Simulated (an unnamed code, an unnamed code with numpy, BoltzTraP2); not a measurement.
# NaAgH2 (invented, alpha-NaFeO2 type): band edges, effective masses and transport, part 2 of 2

How do electrons and holes move in NaAgH2 (invented, alpha-NaFeO2 type)? Find the band edges, their curvature and the transport coefficients against doping.

unnamed code; DFT LDA, scalar-relativistic, plane waves, PAW.

So far. Step 6 (Bands over the whole zone): On this path the gap is indirect, 1.52 eV, with the valence top between Γ and S0 and the conduction bottom between S2 and F. The least direct gap is 1.63 eV. Step 9 (Effective masses): The refined gap is 1.460 eV, 82 meV under the value on the ground-state mesh, which misses an extremum.

## Step 10: Boltzmann transport at constant relaxation time

Boltzmann transport with one relaxation time: doping only moves the chemical potential, and τ drops out of the Seebeck and Hall coefficients.

This step: DFT LDA, scalar-relativistic, plane waves, PAW (unnamed code with numpy post-processing).

This step gave:

| Quantity | Value |
| --- | --- |
| hole density-of-states mass at 300 K | 5.59 m_e, all valleys |
| electron density-of-states mass at 300 K | 2.08 m_e, all valleys; rough where light |
| gap used | 1.460 eV |

Rigid bands, constant relaxation time; rows that the mesh does not resolve are left out; y agrees with x. Transport, by row, the first 40 of 48 rows:

| T (K) | doping (cm^-3, + holes) | mu - E_VBM (eV) | S x (uV/K) | S z (uV/K) | sigma/tau x (1/(Ω m s)) | sigma/tau z (1/(Ω m s)) | kappa_e/tau x (W/(m K s)) | kappa_e/tau z (W/(m K s)) | S² sigma/tau x (W/(m K² s)) | S² sigma/tau z (W/(m K² s)) | R_H, B along z (cm³/C) | Lorenz number (1e-8 V²/K²) | conductivity mass (m_e) | minority/majority carriers | mean S with tau ~ 1/DOS (uV/K) |
| --- | --- | --- | --- | --- | --- | --- | --- | --- | --- | --- | --- | --- | --- | --- | --- |
| 300 | -1.00e21 | 1.585 | -90.2 | -88.9 | 6.71e19 | 2.67e19 | 4.16e14 | 1.77e14 | 5.46e11 | 2.11e11 | -0.00363 | 2.09 | 0.525 | 7.90e-28 | -60.2 |
| 300 | -3.00e20 | 1.518 | -161.9 | -148.9 | 2.16e19 | 9.29e18 | 1.35e14 | 5.97e13 | 5.65e11 | 2.06e11 | -0.0114 | 2.1 | 0.484 | 3.40e-26 | -87.8 |
| 300 | -1.00e20 | 1.476 | -235.1 | -218.4 | 7.38e18 | 3.39e18 | 4.79e13 | 2.14e13 | 4.08e11 | 1.62e11 | -0.0321 | 2.15 | 0.466 | 5.20e-25 | -148.5 |
| 300 | -3.00e19 | 1.439 | -328.1 | -310.4 | 2.24e18 | 1.06e18 | 1.47e13 | 6.57e12 | 2.41e11 | 1.02e11 | -0.104 | 2.16 | 0.458 | 7.30e-24 | -239.8 |
| 300 | -1.00e19 | 1.409 | -419.3 | -401.4 | 7.49e17 | 3.58e17 | 4.91e12 | 2.20e12 | 1.32e11 | 5.77e10 | -0.309 | 2.16 | 0.455 | 7.10e-23 | -330.7 |
| 300 | -3.00e18 | 1.377 | -521.9 | -503.8 | 2.25e17 | 1.08e17 | 1.47e12 | 6.61e11 | 6.13e10 | 2.74e10 | -1.02 | 2.15 | 0.454 | 8.10e-22 | -433.1 |
| 300 | -1.00e18 | 1.349 | -616.2 | -598.1 | 7.51e16 | 3.61e16 | 4.91e11 | 2.21e11 | 2.85e10 | 1.29e10 | -3.07 | 2.15 | 0.454 | 7.30e-21 | -527.4 |
| 300 | -1.00e17 | 1.289 | -814.4 | -796.3 | 7.51e15 | 3.61e15 | 4.91e10 | 2.21e10 | 4.98e9 | 2.29e9 | -30.7 | 2.15 | 0.454 | 7.30e-19 | -725.7 |
| 300 | 1.00e17 | 0.2096 | 924.3 | 927.4 | 5.48e15 | 3.99e15 | 2.45e10 | 1.75e10 | 4.68e9 | 3.43e9 | 24.5 | 1.48 | 0.566 | 7.30e-19 | 901.9 |
| 300 | 1.00e18 | 0.1501 | 725.9 | 729 | 5.48e16 | 3.99e16 | 2.45e11 | 1.75e11 | 2.89e10 | 2.12e10 | 2.45 | 1.48 | 0.566 | 7.30e-21 | 703.5 |
| 300 | 3.00e18 | 0.1216 | 631.2 | 634.3 | 1.64e17 | 1.20e17 | 7.35e11 | 5.26e11 | 6.55e10 | 4.82e10 | 0.815 | 1.48 | 0.566 | 8.10e-22 | 609 |
| 300 | 1.00e19 | 0.0903 | 527.6 | 530.6 | 5.48e17 | 3.99e17 | 2.45e12 | 1.75e12 | 1.52e11 | 1.12e11 | 0.244 | 1.48 | 0.566 | 7.30e-23 | 505.6 |
| 300 | 3.00e19 | 0.0615 | 433.1 | 436.1 | 1.64e18 | 1.20e18 | 7.36e12 | 5.27e12 | 3.08e11 | 2.28e11 | 0.081 | 1.49 | 0.566 | 8.00e-24 | 412 |
| 300 | 1.00e20 | 0.0289 | 330 | 332.7 | 5.46e18 | 4.00e18 | 2.46e13 | 1.76e13 | 5.95e11 | 4.42e11 | 0.0239 | 1.49 | 0.567 | 6.80e-25 | 311.7 |
| 300 | 3.00e20 | -0.0037 | 236.8 | 238.9 | 1.63e19 | 1.20e19 | 7.47e13 | 5.37e13 | 9.14e11 | 6.84e11 | 0.00765 | 1.52 | 0.569 | 6.40e-26 | 225.4 |
| 300 | 1.00e21 | -0.0503 | 136.3 | 136.6 | 5.34e19 | 3.96e19 | 2.66e14 | 1.93e14 | 9.90e11 | 7.40e11 | 0.00208 | 1.65 | 0.578 | 3.20e-27 | 137.5 |
| 600 | -1.00e21 | 1.565 | -147.5 | -151.3 | 6.33e19 | 2.60e19 | 6.78e14 | 3.10e14 | 1.38e12 | 5.96e11 | -0.0033 | 1.82 | 0.554 | 6.70e-14 | -112.3 |
| 600 | -3.00e20 | 1.475 | -239.4 | -236.7 | 1.99e19 | 8.35e18 | 2.08e14 | 9.67e13 | 1.14e12 | 4.68e11 | -0.0112 | 1.77 | 0.526 | 1.30e-12 | -179.3 |
| 600 | -1.00e20 | 1.41 | -328.9 | -323.6 | 6.75e18 | 2.87e18 | 7.04e13 | 3.30e13 | 7.30e11 | 3.01e11 | -0.0335 | 1.77 | 0.516 | 1.30e-11 | -259.2 |
| 600 | -3.00e19 | 1.345 | -430.5 | -424.1 | 2.04e18 | 8.73e17 | 2.13e13 | 1.00e13 | 3.78e11 | 1.57e11 | -0.111 | 1.77 | 0.512 | 1.60e-10 | -357.3 |
| 600 | -1.00e19 | 1.287 | -524.5 | -517.8 | 6.81e17 | 2.92e17 | 7.11e12 | 3.34e12 | 1.87e11 | 7.84e10 | -0.333 | 1.77 | 0.511 | 1.50e-9 | -450.3 |
| 600 | -3.00e18 | 1.224 | -628 | -621.2 | 2.04e17 | 8.78e16 | 2.14e12 | 1.00e12 | 8.06e10 | 3.39e10 | -1.11 | 1.77 | 0.511 | 1.60e-8 | -553.4 |
| 600 | -1.00e18 | 1.167 | -722.6 | -715.8 | 6.81e16 | 2.93e16 | 7.12e11 | 3.35e11 | 3.56e10 | 1.50e10 | -3.33 | 1.77 | 0.511 | 1.50e-7 | -647.9 |
| 600 | -1.00e17 | 1.048 | -921 | -914.1 | 6.81e15 | 2.93e15 | 7.16e10 | 3.38e10 | 5.78e9 | 2.45e9 | -33.3 | 1.78 | 0.511 | 1.50e-5 | -846.3 |
| 600 | 1.00e17 | 0.4728 | 981.6 | 980.4 | 5.21e15 | 3.83e15 | 4.22e10 | 2.93e10 | 5.02e9 | 3.68e9 | 20.9 | 1.33 | 0.594 | 1.50e-5 | 979.7 |
| 600 | 1.00e18 | 0.3537 | 783.3 | 782 | 5.21e16 | 3.82e16 | 4.17e11 | 2.91e11 | 3.20e10 | 2.34e10 | 2.09 | 1.32 | 0.594 | 1.50e-7 | 781.4 |
| 600 | 3.00e18 | 0.2969 | 688.6 | 687.3 | 1.56e17 | 1.15e17 | 1.25e12 | 8.73e11 | 7.41e10 | 5.42e10 | 0.697 | 1.32 | 0.594 | 1.60e-8 | 686.7 |
| 600 | 1.00e19 | 0.2345 | 584.8 | 583.6 | 5.21e17 | 3.82e17 | 4.17e12 | 2.91e12 | 1.78e11 | 1.30e11 | 0.209 | 1.32 | 0.594 | 1.50e-9 | 583 |
| 600 | 3.00e19 | 0.1773 | 490.2 | 488.8 | 1.56e18 | 1.15e18 | 1.25e13 | 8.75e12 | 3.75e11 | 2.74e11 | 0.0695 | 1.32 | 0.594 | 1.60e-10 | 488.5 |
| 600 | 1.00e20 | 0.1137 | 386.4 | 385 | 5.20e18 | 3.82e18 | 4.20e13 | 2.93e13 | 7.76e11 | 5.66e11 | 0.0208 | 1.33 | 0.595 | 1.40e-11 | 385.1 |
| 600 | 3.00e20 | 0.0529 | 291.6 | 290 | 1.55e19 | 1.14e19 | 1.28e14 | 8.93e13 | 1.32e12 | 9.60e11 | 0.00683 | 1.35 | 0.597 | 1.50e-12 | 291.4 |
| 600 | 1.00e21 | -0.0241 | 187.7 | 185.2 | 5.10e19 | 3.75e19 | 4.49e14 | 3.13e14 | 1.80e12 | 1.29e12 | 0.00197 | 1.45 | 0.606 | 9.80e-14 | 189.8 |
| 900 | -1.00e21 | 1.533 | -185.4 | -195.6 | 6.00e19 | 2.56e19 | 8.99e14 | 4.48e14 | 2.06e12 | 9.80e11 | -0.00301 | 1.71 | 0.581 | 4.10e-9 | -155.9 |
| 900 | -3.00e20 | 1.416 | -283.4 | -289.9 | 1.86e19 | 7.94e18 | 2.68e14 | 1.34e14 | 1.50e12 | 6.67e11 | -0.0105 | 1.65 | 0.561 | 6.10e-8 | -239.3 |
| 900 | -1.00e20 | 1.324 | -376 | -381.1 | 6.28e18 | 2.68e18 | 8.96e13 | 4.50e13 | 8.89e11 | 3.89e11 | -0.0317 | 1.63 | 0.554 | 6.00e-7 | -326.5 |
| 900 | -3.00e19 | 1.228 | -479 | -483.5 | 1.89e18 | 8.08e17 | 2.70e13 | 1.35e13 | 4.34e11 | 1.89e11 | -0.106 | 1.63 | 0.552 | 6.90e-6 | -427.4 |
| 900 | -1.00e19 | 1.142 | -573.4 | -577.6 | 6.32e17 | 2.70e17 | 9.09e12 | 4.59e12 | 2.08e11 | 9.01e10 | -0.318 | 1.65 | 0.551 | 6.30e-5 | -521.2 |
| 900 | -3.00e18 | 1.049 | -676 | -679.5 | 1.90e17 | 8.11e16 | 3.08e12 | 1.63e12 | 8.67e10 | 3.75e10 | -1.06 | 1.88 | 0.551 | 7.00e-4 | -624 |
| 900 | -1.00e18 | 0.964 | -761.4 | -758.8 | 6.39e16 | 2.74e16 | 2.05e12 | 1.28e12 | 3.70e10 | 1.58e10 | -3.12 | 3.85 | 0.548 | 0.0062 | -713.1 |
| 900 | -1.00e17 | 0.8131 | -547.2 | -357.3 | 1.13e16 | 5.47e15 | 6.63e12 | 4.22e12 | 3.38e9 | 6.98e8 | -12.7 | 69.3 | - | 0.3 | -642 |

Mean of the diagonal. Table of Seebeck coefficient by p-type doping:

| p-type doping (cm^-3) | 300 K (μV/K) | 600 K (μV/K) | 900 K (μV/K) |
| --- | --- | --- | --- |
| 1.0e17 | 925 | 981 | 478 |
| 1.0e18 | 727 | 783 | 798 |
| 3.0e18 | 632 | 688 | 716 |
| 1.0e19 | 529 | 584 | 613 |
| 3.0e19 | 434 | 490 | 519 |
| 1.0e20 | 331 | 386 | 415 |
| 3.0e20 | 238 | 291 | 320 |
| 1.0e21 | 136 | 187 | 215 |

Table of density of states by energy, zero at the valence-band maximum; read off at these points:

energy (eV), density of states (states/eV/cell) and a bar:
```
    -1.50       0.56 ##########
    -1.40       0.55 ##########
    -1.30       0.56 ##########
    -1.20       0.56 ##########
    -1.10       0.56 ##########
    -1.00       0.60 ###########
    -0.90       0.63 ###########
    -0.80       0.78 ##############
    -0.70       1.12 ####################
    -0.62       1.68 ##############################
    -0.60       1.63 #############################
    -0.50       1.20 #####################
    -0.40       1.05 ###################
    -0.30       1.01 ##################
    -0.20       1.02 ##################
    -0.10       1.14 ####################
    -0.06       1.24 ######################
     0.00       0.05 #
     0.10       0.00 
     0.20       0.00 
     0.30       0.00 
     0.40       0.00 
     0.50       0.00 
     0.60       0.00 
     0.70       0.00 
     0.80       0.00 
     0.90       0.00 
     1.00       0.00 
     1.10       0.00 
     1.20       0.00 
     1.30       0.00 
     1.40       0.00 
     1.50       0.16 ###
     1.60       0.68 ############
     1.70       0.87 ################
     1.80       0.82 ###############
     1.90       0.90 ################
     2.00       0.91 ################
     2.10       0.94 #################
     2.20       1.01 ##################
     2.30       1.09 ###################
     2.40       1.09 ###################
     2.50       1.12 ####################
     2.60       1.12 ####################
     2.70       1.16 #####################
     2.80       1.19 #####################
     2.90       1.26 #######################
```

Settings: bands on 18×18×18 points, 3243 star functions (5 a point), sums on 120×120×120; no shift of the gap.

The thermal density-of-states mass of electrons, 2.1 mₑ, agrees with 1.9 mₑ from the curvature and the valley count.

## Step 11: BoltzTraP2

A public code on the same bands checks the own sums.

This step: DFT LDA, scalar-relativistic, plane waves, PAW; rigid bands, constant relaxation time (BoltzTraP2 26.3.1).

On the command line:

```console
$ btp2 -vv -n 2 interpolate -m 5 -e -0.2 -E 0.2 boltztrap.boltztrap
$ btp2 -vv -n 2 integrate interpolation.bt2 300:801:250
```

The job ended after 4.4 s (2 threads of AMD EPYC 9R45, shared host; peak memory 0.64 GiB; 5.4 s of CPU time).

Resolved: 1.6 or more steps of the interpolation mesh to the thermal or Fermi wavevector, and some 400 points in the thermal shell; interpolated between the rows of .condtens and .halltens to the stated doping; y agrees with x. Transport, by row:

| T (K) | doping (cm^-3, + holes) | mu - E_VBM (eV) | S x (uV/K) | S z (uV/K) | sigma/tau x (1/(Ω m s)) | sigma/tau z (1/(Ω m s)) | kappa_e/tau x (W/(m K s)) | kappa_e/tau z (W/(m K s)) | R_H xyz, B along z (cm³/C) | resolved by the mesh |
| --- | --- | --- | --- | --- | --- | --- | --- | --- | --- | --- |
| 300 | -1.00e21 | 1.585 | -90.9 | -89.7 | 6.70e19 | 2.64e19 | 4.12e14 | 1.77e14 | -0.00361 | no |
| 300 | -3.00e20 | 1.518 | -160.7 | -145.5 | 2.14e19 | 9.33e18 | 1.36e14 | 6.01e13 | -0.0116 | no |
| 300 | -1.00e20 | 1.476 | -232.9 | -217 | 7.44e18 | 3.44e18 | 4.84e13 | 2.11e13 | -0.032 | no |
| 300 | -3.00e19 | 1.439 | -325.4 | -309.7 | 2.28e18 | 1.08e18 | 1.48e13 | 6.49e12 | -0.102 | no |
| 300 | -1.00e19 | 1.409 | -416.7 | -400.4 | 7.64e17 | 3.65e17 | 4.95e12 | 2.19e12 | -0.302 | no |
| 300 | -1.00e18 | 1.349 | -613.5 | -596.8 | 7.66e16 | 3.68e16 | 4.94e11 | 2.20e11 | -3 | no |
| 300 | 1.00e18 | 0.1504 | 724.2 | 729 | 5.50e16 | 3.98e16 | 2.47e11 | 1.75e11 | 2.43 | no |
| 300 | 1.00e19 | 0.0906 | 525.9 | 530.7 | 5.50e17 | 3.98e17 | 2.48e12 | 1.75e12 | 0.242 | no |
| 300 | 3.00e19 | 0.0618 | 431.5 | 436.2 | 1.65e18 | 1.19e18 | 7.46e12 | 5.27e12 | 0.0804 | no |
| 300 | 1.00e20 | 0.0292 | 328.5 | 332.9 | 5.48e18 | 3.98e18 | 2.49e13 | 1.76e13 | 0.0237 | no |
| 300 | 3.00e20 | -0.0036 | 235.6 | 238.9 | 1.63e19 | 1.20e19 | 7.55e13 | 5.36e13 | 0.00761 | no |
| 300 | 1.00e21 | -0.0504 | 135.5 | 136.3 | 5.34e19 | 3.97e19 | 2.66e14 | 1.93e14 | 0.00207 | no |
| 550 | -1.00e21 | 1.569 | -139.7 | -142.7 | 6.38e19 | 2.61e19 | 6.39e14 | 2.90e14 | -0.00336 | yes |
| 550 | -3.00e20 | 1.484 | -229.3 | -224.4 | 2.01e19 | 8.46e18 | 1.98e14 | 9.17e13 | -0.0114 | yes |
| 550 | -1.00e20 | 1.422 | -317.3 | -309.5 | 6.85e18 | 2.94e18 | 6.76e13 | 3.14e13 | -0.0337 | yes |
| 550 | -3.00e19 | 1.362 | -418.2 | -409.4 | 2.07e18 | 8.96e17 | 2.05e13 | 9.53e12 | -0.111 | yes |
| 550 | -1.00e19 | 1.309 | -512 | -502.8 | 6.92e17 | 3.00e17 | 6.85e12 | 3.19e12 | -0.333 | yes |
| 550 | -1.00e18 | 1.199 | -709.9 | -700.6 | 6.93e16 | 3.01e16 | 6.84e11 | 3.18e11 | -3.33 | yes |
| 550 | 1.00e18 | 0.3188 | 775.9 | 775.6 | 5.25e16 | 3.86e16 | 3.90e11 | 2.72e11 | 2.12 | yes |
| 550 | 1.00e19 | 0.2095 | 577.5 | 577.2 | 5.25e17 | 3.86e17 | 3.92e12 | 2.73e12 | 0.212 | yes |
| 550 | 3.00e19 | 0.1571 | 482.9 | 482.5 | 1.58e18 | 1.16e18 | 1.18e13 | 8.22e12 | 0.0704 | yes |
| 550 | 1.00e20 | 0.0986 | 379.1 | 378.6 | 5.24e18 | 3.85e18 | 3.95e13 | 2.75e13 | 0.021 | yes |
| 550 | 3.00e20 | 0.0425 | 284.5 | 283.6 | 1.56e19 | 1.15e19 | 1.20e14 | 8.40e13 | 0.0069 | yes |
| 550 | 1.00e21 | -0.0295 | 181 | 178.9 | 5.14e19 | 3.79e19 | 4.23e14 | 2.96e14 | 0.00198 | yes |
| 800 | -1.00e21 | 1.545 | -174.1 | -182.3 | 6.09e19 | 2.57e19 | 8.27e14 | 4.02e14 | -0.00311 | yes |
| 800 | -3.00e20 | 1.437 | -270.6 | -274.1 | 1.90e19 | 8.03e18 | 2.49e14 | 1.22e14 | -0.0108 | yes |
| 800 | -1.00e20 | 1.354 | -362.5 | -364.2 | 6.42e18 | 2.73e18 | 8.35e13 | 4.10e13 | -0.0325 | yes |
| 800 | -3.00e19 | 1.268 | -465.1 | -466.2 | 1.94e18 | 8.24e17 | 2.51e13 | 1.24e13 | -0.108 | yes |
| 800 | -1.00e19 | 1.192 | -559.5 | -560.4 | 6.46e17 | 2.75e17 | 8.38e12 | 4.12e12 | -0.325 | yes |
| 800 | -1.00e18 | 1.033 | -757 | -757.3 | 6.47e16 | 2.76e16 | 9.06e11 | 4.63e11 | -3.25 | yes |
| 800 | 1.00e18 | 0.4973 | 803.3 | 800.7 | 5.06e16 | 3.69e16 | 6.14e11 | 3.92e11 | 1.97 | yes |
| 800 | 1.00e19 | 0.3384 | 606.1 | 602.9 | 5.06e17 | 3.69e17 | 5.21e12 | 3.53e12 | 0.198 | yes |
| 800 | 3.00e19 | 0.2623 | 511.4 | 508.2 | 1.52e18 | 1.10e18 | 1.57e13 | 1.06e13 | 0.0658 | yes |
| 800 | 1.00e20 | 0.1779 | 407.6 | 404.3 | 5.05e18 | 3.68e18 | 5.24e13 | 3.55e13 | 0.0197 | yes |
| 800 | 3.00e20 | 0.0981 | 312.8 | 309.3 | 1.51e19 | 1.10e19 | 1.59e14 | 1.08e14 | 0.0065 | yes |
| 800 | 1.00e21 | 4.00e-4 | 208.6 | 204.4 | 4.96e19 | 3.60e19 | 5.52e14 | 3.74e14 | 0.0019 | yes |

## Step 12: Transport again, with the gap or the interpolation changed

Another number of star functions tests whether the interpolation has settled.

This step: DFT LDA, scalar-relativistic, plane waves, PAW (unnamed code with numpy post-processing).

Numbers from this step:

```
hole density-of-states mass at 300 K     : 5.6 m_e, all valleys
electron density-of-states mass at 300 K : 2.09 m_e, all valleys; rough where light
```

Mean of the diagonal. Table of Seebeck coefficient by n-type doping:

| n-type doping (cm^-3) | 300 K (μV/K) | 600 K (μV/K) | 900 K (μV/K) |
| --- | --- | --- | --- |
| 1.0e17 | -808 | -919 | -484 |
| 1.0e18 | -610 | -720 | -760 |
| 3.0e18 | -515 | -626 | -677 |
| 1.0e19 | -413 | -522 | -575 |
| 3.0e19 | -322 | -428 | -480 |
| 1.0e20 | -229 | -327 | -378 |
| 3.0e20 | -157 | -238 | -286 |
| 1.0e21 | -90 | -149 | -189 |

Mean of the diagonal. Seebeck coefficient against p-type doping:

| p-type doping (cm^-3) | 300 K (μV/K) | 600 K (μV/K) | 900 K (μV/K) |
| --- | --- | --- | --- |
| 1.0e17 | 925 | 981 | 478 |
| 1.0e18 | 727 | 783 | 798 |
| 3.0e18 | 632 | 688 | 716 |
| 1.0e19 | 528 | 584 | 613 |
| 3.0e19 | 434 | 490 | 519 |
| 1.0e20 | 331 | 386 | 415 |
| 3.0e20 | 237 | 291 | 320 |
| 1.0e21 | 136 | 187 | 215 |

Settings: bands on 18×18×18 points, 1319 star functions (2 a point), sums on 90×90×90; no shift of the gap.

For p-type 1e18 cm⁻³ at 900 K the Seebeck coefficient goes from 798 to 798 µV/K.

## Step 13: Results

| Quantity | Value |
| --- | --- |
| gap | 1.460 eV, indirect |
| valence-band maximum | Γ–S0 at 0.74 |
| conduction-band minimum | k = (0.13, 0.6, 0.6) |
| electron masses (mₑ) | 0.205, 0.759, 1.28 |
| electron valleys | 6 |
| hole masses (mₑ) | 0.31, 0.44, 18.3 |
| hole valleys | 6 |
| Seebeck coefficient at 300 K, n-type 1e19 cm⁻³ (x, y, z) | -419, -419, -401 µV/K |
| Seebeck coefficient at 300 K, p-type 1e19 cm⁻³ (x, y, z) | 528, 528, 531 µV/K |

What this shows: NaAgH2 (invented, alpha-NaFeO2 type) has an indirect gap of 1.46 eV at this level, from Γ–S0 at 0.74 to k = (0.13, 0.6, 0.6), with conductivity masses of 0.43 mₑ (from the curvature) for electrons and 0.54 mₑ for holes. The conduction valley is strongly anisotropic: its heaviest mass is 6.2 times its lightest. A second conduction valley lies only 0.062 eV higher, within a few kT at 300 K, so it holds a share of the electrons that grows with its mass, and the mass of the lowest valley alone does not describe them. At 1e20 cm⁻³ and 300 K the power factor over τ is larger for holes, by a factor of 1.7; equal relaxation times are assumed, which favours heavy bands. At low doping and high temperature, carriers excited across this gap cut the Seebeck coefficient and raise the Lorenz number. Between 1e17 and 1e18 cm⁻³ the Seebeck coefficient of holes falls by 198 µV/K, the (k/e) ln 10 = 198 µV/K a decade of a non-degenerate gas. At 300 K and 1e18 cm⁻³ the holes give a Lorenz number of 1.48e-8 V²/K², against 1.86e-8 for one parabolic band: bands that are flat along one direction or narrow against kT pull it down (1.49e-8 in two dimensions). At 300 K and 1e18 cm⁻³ the electrons give a Lorenz number of 2.15e-8 V²/K², against 1.86e-8 for one parabolic band: non-parabolic or further bands raise it, and so does an edge that the interpolation resolves poorly, so the value is rough. Semilocal functionals usually give gaps that are too small, and light masses that are too light along with them. Spin–orbit coupling is left out, which can shift and split bands of the heavier elements. The structure was built on a prototype and is not known to exist; its stability against other structures was not tested. A zone-centre mode is imaginary: this structure is unstable and would distort. A valley off the symmetry points is so flat that its masses mean little at room temperature.

[Launcher and loader lines and one remark on files are left out of these logs.]

[Logs are printed without paths, hosts, clocks, repeated set-up lines and the standing remarks that a program may print on its own settings, such as how far it seeks lower states.]

[Hosts, paths, dates, database ids (printed as entryN), source tags and the programs' standing remarks are cut or masked in the printed files.]
